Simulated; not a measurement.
# Simulated STM of W2CO2 MXene, 2 layers, AB, part 3 of 3

What would an STM show on W2CO2 MXene, 2 layers, AB at several biases?

Plane-wave DFT, PBE-D4, built-in PAW (the session's first sound run).

So far. Step 2 (Relaxing the slab): The lattice constant a goes from 3.125 to 3.091 Å.

## 3. Images and spectra (continued)

Level of this step: plane-wave DFT, PBE-D4, built-in PAW; Tersoff-Hamann images.

States from -2 to 0 eV. Planar mean of the window's density against height over the top atom:

```
height over the top atom (Å)  planar mean of the window's density (e/Å³)
                        1.50                                      8.7e-4
                        1.75                                      4.1e-4
                        2.00                                      2.0e-4
                        2.25                                      9.5e-5
                        2.50                                      4.6e-5
                        2.75                                      2.2e-5
                        3.00                                      1.1e-5
                        3.25                                      5.4e-6
                        3.50                                      2.6e-6
                        3.75                                      1.3e-6
                        4.00                                      6.4e-7
                        4.25                                      3.2e-7
                        4.50                                      1.6e-7
                        4.75                                      7.8e-8
                        5.00                                      3.9e-8
                        5.25                                      2.0e-8
                        5.50                                      9.9e-9
                        5.75                                      5.0e-9
                        6.00                                      2.5e-9
                        6.25                                      1.3e-9
                        6.50                                     6.5e-10
                        6.75                                     3.3e-10
```

Projected DOS per atom over height of the atomic layer and energy from the Fermi level. Layers: O W C W O O W C W O from below.

Values in states/eV, 22 rows by 10 columns, each cell a mean:
```
0.05 0.19 0.08 0.19 0.05 0.05 0.19 0.08 0.19 0.05
0.15 0.53 0.09 0.52 0.15 0.15 0.52 0.09 0.53 0.15
0.12 0.44 0.08 0.44 0.12 0.12 0.44 0.08 0.44 0.12
0.17 0.57 0.11 0.56 0.18 0.18 0.56 0.11 0.57 0.17
0.60 1.86 0.35 1.87 0.61 0.61 1.87 0.35 1.86 0.60
0.35 3.07 0.45 3.05 0.34 0.34 3.05 0.45 3.07 0.35
0.06 0.68 0.18 0.68 0.06 0.06 0.68 0.18 0.68 0.06
0.12 1.49 0.14 1.50 0.12 0.12 1.50 0.14 1.49 0.12
0.09 1.03 0.16 1.03 0.09 0.09 1.03 0.16 1.03 0.09
0.09 0.58 0.11 0.58 0.09 0.09 0.58 0.11 0.58 0.09
0.12 0.53 0.12 0.53 0.12 0.12 0.53 0.12 0.53 0.12
0.19 0.51 0.14 0.52 0.19 0.19 0.52 0.14 0.51 0.19
0.16 0.33 0.08 0.33 0.16 0.16 0.33 0.08 0.33 0.16
0.17 0.30 0.08 0.30 0.17 0.17 0.30 0.08 0.30 0.17
0.25 0.44 0.10 0.44 0.25 0.25 0.44 0.10 0.44 0.25
0.39 0.51 0.10 0.51 0.40 0.40 0.51 0.10 0.51 0.39
0.35 0.19 0.10 0.19 0.35 0.35 0.19 0.10 0.19 0.35
0.36 0.07 0.19 0.07 0.33 0.33 0.07 0.19 0.07 0.36
0.87 0.16 0.44 0.17 0.86 0.86 0.17 0.44 0.16 0.87
0.67 0.17 0.33 0.18 0.64 0.64 0.18 0.33 0.17 0.67
1.07 0.41 0.44 0.41 1.03 1.03 0.41 0.44 0.41 1.07
1.38 0.50 0.34 0.48 1.28 1.28 0.48 0.34 0.50 1.38
```
Columns: height of the atomic layer (Å) from 8.5 to 20.4 (not evenly spaced); rows upwards: energy from the Fermi level (eV) from -4.97 to 3.92.

Band density in the ca plane at fractional y = 0.667, with atoms of O and W and C within 0.2 Å of it.

Values in units of 1e-2 Å⁻³, 5 rows by 16 columns, each cell a mean:
```
5.5 2.3 1.7 0.5 0.3 0.3 0.9 5.4 4.2 6.6 1.4 0.6 0.1 0.0 0.0 0.0
4.4 2.8 4.7 0.7 0.2 0.2 0.6 4.3 3.1 4.8 1.6 0.3 0.1 0.0 0.0 0.0
1.7 6.5 9.1 3.3 0.1 0.1 0.3 2.0 5.1 2.6 0.9 0.1 0.0 0.0 0.0 0.0
1.2 8.7 9.0 4.9 0.1 0.0 0.2 1.5 5.5 2.0 0.7 0.1 0.0 0.0 0.0 0.0
3.2 3.5 7.2 1.1 0.1 0.1 0.5 3.5 3.3 3.7 1.4 0.2 0.0 0.0 0.0 0.0
```
Columns run along c (16.0 Å, from fractional 0.33 to 0.89 of the cell), rows up along a (3.1 Å). Atoms in or near the plane, at fractional coordinates: W at (0.41, 0.33), C at (0.63, 0.33).

Band density in the ca plane at fractional y = 0.667, with atoms of O and W and C within 0.2 Å of it.

Ten steps, logarithmic in the rise over the least value, from '0' (0.00 Å⁻³) to '9' (0.32 Å⁻³), each cell a mean:
```
00000000000000001246775555543232111133435776
00000000000000001246875555543232211134435776
00000000000000112335666556765332100122346665
00000000000000245664455567886532100011135556
00000000000001369997335688778742000000134446
00000000000001369997234688778752000000134446
00000000000001246764355667887532100000135556
00000000000000123334666556775322100112246665
```
Columns run along c (16.0 Å, from fractional 0.08 to 0.63 of the cell), rows up along a (3.1 Å). Atoms in or near the plane, at fractional coordinates: O at (0.29, 0.33), W at (0.41, 0.33), C at (0.63, 0.33).

Band density in the ca plane at fractional y = 0.667, with atoms of O and W and C within 0.2 Å of it.

Ten steps, logarithmic in the rise over the least value, from '0' (0.00 Å⁻³) to '9' (0.68 Å⁻³), each cell a mean:
```
00000000000000000001135665454443222210123434
00000000000000000001135764444443223210123444
00000000000000000012234555555664322100112234
00000000000000000135664345556776532100000124
00000000000000000258997424567767742100000023
00000000000000000258998423577767742100000023
00000000000000000136765334566776532100000124
00000000000000000012333455555665322100012234
```
Columns run along c (16.0 Å, from fractional 0.04 to 0.59 of the cell), rows up along a (3.1 Å). Atoms in or near the plane, at fractional coordinates: O at (0.29, 0.33), W at (0.41, 0.33).

By hand: a state at energy E under a flat barrier decays with κ = 0.512 √(barrier in eV) Å⁻¹. For the window at +1.2 V the mean barrier is 5.84 − (+0.60) = 5.24 eV, so κ = 1.17 Å⁻¹ for states at the zone centre; the fit gives 1.32 Å⁻¹. It is larger, as for states with momentum along the surface, which decay faster.

Over the biases and setpoints the corrugation runs from 0.0100 to 0.27 Å.

## 4. Varying the input

A run with a changed input: it repeats the earlier run that gave the images with kpoints.mp_grid.grid from [24, 24, 1] to [6, 6, 1]; its output block differs too.

File input.yaml:

```yaml
crystal:
  lattice:
    - [3.0909401533, 0.0, 0.0]
    - [-1.5454700766, 2.6768326943, 0.0]
    - [0.0, 0.0, 28.8998964482]
  atoms:
    - { symbol: O, position: [0.3333333333, 0.6666666667, 0.2941187009] }
    - { symbol: W, position: [0.6666666667, 0.3333333333, 0.3335680998] }
    - { symbol: C, position: [0.0, 0.0, 0.3718833761] }
    - { symbol: W, position: [0.3333333333, 0.6666666667, 0.410213179] }
    - { symbol: O, position: [0.6666666667, 0.3333333333, 0.4495446735] }
    - { symbol: O, position: [0.6666666667, 0.3333333333, 0.5504553265] }
    - { symbol: W, position: [0.0, 0.0, 0.589786821] }
    - { symbol: C, position: [0.3333333333, 0.6666666667, 0.6281166239] }
    - { symbol: W, position: [0.6666666667, 0.3333333333, 0.6664319002] }
    - { symbol: O, position: [0.0, 0.0, 0.7058812991] }
kpoints:
  mp_grid: { grid: [6, 6, 1] }
hamiltonian:
  xc: pbe
  dispersion: d4
scf:
  occupations: { method: fermi_dirac, width: 0.05 }
  convergence: { dr2_threshold: 1.0e-09 }
  n_extra_bands: 18
efield:
  axis: 3
  dipole_correction: true
  ramp_position: 0.97
  ramp_width: 0.06
output:
  band_densities: [{ e_range: [-2.0, 0] }, { e_range: [0, 2.0] }]
  write_potential: true
  write_density: true
  volumetric_format: npy
```

Launch:

```bash
$ dft run input.yaml --threads 2 --pin off --max-ram 3072MiB --backend cpu --events-out ev --progress --plain --runs-dir out
```

Numbers of over 12 decimals in the logs are rounded to 6 here.

The program printed:

```text
[...]
Crystal: 10 atoms, lattice volume = 239.116 Å³
Basis set: ecut = 420 eV, 4633 PW (Γ)
Bands: 62, of which v1, the nominal top of the filled ones, is band 44 counted from 1 (43 counted from 0)
Symmetry: 6 space group operations
k-points: 7 of 36 (time reversal used)
[...]
SCF iter   1: F=—  HF=-44312.513063 eV  |F-HF|=—  |Δ(HF+E_count)|=         —  Δρ=8.53e-3  dr2=2.40e-1  ethr=1.77e-3  p=-0.000 e·Å  D=-3.09e-14 V/Å  ΔV_dip=0.00 eV  dr2_dipole=5.64e-5  V_vac-E_F(+/−)=6.35/6.35 eV  ⟨swp⟩=8.4  Hψ=2155  notcnv=0  defer=12
[...]
SCF iter   9: F=-44312.470530 eV  HF=-44312.470530 eV  |F-HF|=8.00e-11  |Δ(HF+E_count)|=  5.60e-10  Δρ=1.47e-7  dr2=2.15e-10  ethr=1.14e-12  p=-0.000 e·Å  D=-9.91e-9 V/Å  ΔV_dip=0.00 eV  dr2_dipole=5.83e-15  V_vac-E_F(+/−)=6.07/6.07 eV  ⟨swp⟩=2.3  Hψ=774  notcnv=0
SCF 1 converged in 9 iterations: F = -44312.470530 eV  dr2 = 2.15e-10
[...]
SCF converged after 9 iterations
Free energy (F): -44312.470530 eV
[...]
Internal energy: -44312.414038 eV  (E = F + TS)
E sigma→0 (E₀):  -44312.442284 eV
Entropy (-TS):   -0.056493 eV (-5.649 meV/atom)
Fermi energy:    4.374184 eV
Dipole field:    D = 0.000000 V/Å  (p = 0.000000 e·Å, saw-weighted, corrected)
Work function:   Φ+ = 6.0738 eV   Φ− = 6.0738 eV
[...]
--- Band table (eV; the first three rows and the last of 7) ---
  k-point 0: bands = [... 40 lower, 1.9885, 1.9885, 1.9895, 1.9895, 3.7017, 3.8098, 5.2358, 5.2358, ... 14 higher]
  k-point 1: bands = [... 40 lower, 2.2479, 2.3783, 3.2819, 3.2936, 4.2469, 4.3382, 5.4953, 5.5231, ... 14 higher]
  k-point 2: bands = [... 40 lower, 1.7912, 1.9229, 4.3965, 4.4009, 5.2309, 5.2937, 5.6489, 5.6603, ... 14 higher]
  k-point 6: bands = [... 40 lower, 3.8719, 3.8719, 3.9533, 3.9876, 3.9876, 4.0376, 6.3809, 6.4251, ... 14 higher]
--- Band densities, each state counted as filled ---
  window                                       electrons  max residual (eV)  cut levels
  e_range: [-2, 0]                              6.444444             4.0e-6           0
  e_range: [0, 2]                              10.000000             2.6e-4           0
```

The job ended after 13 s (2 threads of Arm Neoverse N1, shared host; peak memory 0.51 GiB; 25 s of CPU time).

```csv
quantity,this run,earlier run,difference
"work function, upper face (eV)",6.074,5.837,0.24
decay constant at -2 V (Å⁻¹),1.420,1.409,0.010
"corrugation at -2 V, setpoint from 3 Å (Å)",0.2476,0.2402,0.0074
decay constant at +2 V (Å⁻¹),1.295,1.128,0.17
"corrugation at +2 V, setpoint from 3 Å (Å)",0.1373,0.1213,0.016
```

What moves beyond 0.01 in its unit (for the dipole 0.5 % and 5e-5 e·Å, for corrugations under 0.1 Å a tenth of their size): work function, upper face (+0.237 eV), decay constant at +2 V (+0.167 Å⁻¹), corrugation at +2 V, setpoint from 3 Å (+0.016 Å) and decay constant at -2 V (+0.0102 Å⁻¹).

The change shows in the results, which are not taken further.

## 5. Varying the input

Another changed input: it repeats the earlier run that gave the images with total_charge to 1; its output block differs too.

Edit input.yaml of step 4 so:

```diff
@@ -17,3 +17,3 @@
 kpoints:
-  mp_grid: { grid: [6, 6, 1] }
+  mp_grid: { grid: [24, 24, 1] }
 hamiltonian:
@@ -35 +35,2 @@
   volumetric_format: npy
+total_charge: 1
```

The program printed:

```text
Error: efield: with total_charge ≠ 0 without external_charges — the saw-weighted dipole of a charged cell depends on the ramp position (the isolated-slab reference a dipole correction restores does not exist for a charged slab), so the field energy is ill-defined under the jellium convention; neutralise the cell or drop the efield: block, which crystal.periodic lets a charged slab do
```

Elapsed: 0.03 s, on 2 threads; peak memory 0.031 GiB.

The input was rejected at the start.

The program's message: “Error: efield: with total_charge ≠ 0 without external_charges — the saw-weighted dipole of a charged cell depends on the ramp position (the isolated-slab reference a dipole correction restores does no …”

## 6. What came out

* work function: 5.84 eV
* filled states, sample bias -1.2 V, setpoint the mean density at 3 Å: corrugation 0.24 Å, highest over O
* filled states, sample bias -1.2 V, setpoint the mean density at 5 Å: corrugation 0.037 Å, highest over O
* filled states, sample bias -2 V, setpoint the mean density at 3 Å: corrugation 0.24 Å, highest over O
* filled states, sample bias -2 V, setpoint the mean density at 5 Å: corrugation 0.039 Å, highest over O
* filled states, sample bias -2.8 V, setpoint the mean density at 3 Å: corrugation 0.27 Å, highest over O
* filled states, sample bias -2.8 V, setpoint the mean density at 5 Å: corrugation 0.045 Å, highest over O
* empty states, sample bias +1.2 V, setpoint the mean density at 3 Å: corrugation 0.22 Å, highest over O
* empty states, sample bias +1.2 V, setpoint the mean density at 5 Å: corrugation 0.039 Å, highest over O
* empty states, sample bias +2 V, setpoint the mean density at 3 Å: corrugation 0.12 Å, highest over O
* empty states, sample bias +2 V, setpoint the mean density at 5 Å: corrugation 0.015 Å, highest over O
* empty states, sample bias +2.8 V, setpoint the mean density at 3 Å: corrugation 0.072 Å, highest over O
* empty states, sample bias +2.8 V, setpoint the mean density at 5 Å: corrugation 0.0100 Å, too flat to name a site

What this shows: The bright spots lie over O in the filled states and over O in the empty states, with corrugations from 0.0100 to 0.27 Å. Between 3 and 5 Å the density falls as exp(−2κz) with κ from 1.11 to 1.46 Å⁻¹, so the current drops by a factor of 9.1 to 18 per ångström. The Tersoff-Hamann model takes an s-wave tip and leaves out forces between tip and sample. The main runs have no spin polarisation; a magnetic state could lie lower and would change these results. Spin-orbit coupling is left out, which matters for the bands of elements this heavy. The MXene's terminations sit over the metal atoms of its far layer; the site over carbon or nitrogen, which some compounds prefer, was not run.

[Logs are printed without paths, hosts, clocks, repeated set-up lines and the standing remarks that a program may print on its own settings, such as how far it seeks lower states.]

[Hosts, paths, dates, database ids (printed as entryN), source tags and the programs' standing remarks are cut or masked in the printed files.]
